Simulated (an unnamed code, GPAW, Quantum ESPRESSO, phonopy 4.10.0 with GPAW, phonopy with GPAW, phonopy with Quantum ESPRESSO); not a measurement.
## KAl3 (Fm-3m): modes at Γ in several programs: from forces to phonons, GPAW LDA (own cell)

phonopy 4.10.0 with GPAW 26.7.0; DFT LDA, scalar-relativistic, plane waves, GPAW PAW setups.

The structure was built from a prototype and need not be the compound's stable phase.

Symmetry: Fm-3m, No. 225, cubic system. Conventional cell: a = 6.894 Å, b = 6.894 Å, c = 6.894 Å, α = 90.00°, β = 90.00°, γ = 90.00°. Nearest to K lie 8 Al at 2.99 Å. Nearest to Al lie 8 Al at 2.99 Å. Nearest to Al lie 4 Al at 2.99 Å and 4 K at 2.99 Å. Farther neighbours are not listed.

Numbers from this step:

| Property | Result |
| --- | --- |
| highest optical zone-centre mode (no LO-TO term) | 254.9 cm⁻¹ |
| lowest optical zone-centre mode | 151.7 cm⁻¹ |

No LO-TO term; unit eigenvectors of the mass-weighted matrix. The modes at Γ (shares of kinetic energy by element, %):

```csv
mode,frequency (cm⁻¹),symmetry,K %,Al %
1,0.0,T1u,33,67
2,0.0,T1u,33,67
3,0.0,T1u,33,67
4,151.7,T2g,0,100
5,151.7,T2g,0,100
6,151.7,T2g,0,100
7,179.7,T1u,11,89
8,179.7,T1u,11,89
9,179.7,T1u,11,89
10,254.9,T1u,56,44
11,254.9,T1u,56,44
12,254.9,T1u,56,44
```

The highest optical mode goes from 254.5 cm⁻¹ in the first level to 254.9 cm⁻¹, in a cell 0.3 % smaller.

Q: Write an input that reproduces this.

The system, level and task follow from the heading and the kind of results. Meshes, cutoffs and thresholds can't be read from the results; these are the ones that the run used.

File phonons.py:

```python
import numpy as np
import phonopy

ph = phonopy.load('phonopy_disp.yaml', produce_fc=False, is_nac=False)
f = np.load('forces.npy')
ph.forces = f - f.mean(axis=1, keepdims=True)
ph.produce_force_constants()
ph.symmetrize_force_constants()
ph.run_qpoints([[0, 0, 0]])
print('THz', np.round(ph.qpoints.frequencies[0], 3))
ph.set_irreps([0, 0, 0], degeneracy_tolerance=0.05)
ph.show_irreps()
```

Launch:

```bash
$ python phonons.py
```

Measured cost: 2.2 min on 4 MPI ranks of Arm Neoverse V1, shared host (GPAW, forces on displaced supercells, LDA, KAl3, 4 atoms, k-mesh 10×10×10, supercell 1×1×1).

[Host names and launcher messages were left out of these logs when they were recorded.]

[Logs are printed without paths, hosts, clocks, repeated set-up lines and the standing remarks that a program may print on its own settings, such as how far it seeks lower states.]

[Hosts, paths, dates, database ids (printed as entryN), source tags and the programs' standing remarks are cut or masked in the printed files.]

[This study's Quantum ESPRESSO runs used version 7.5.]
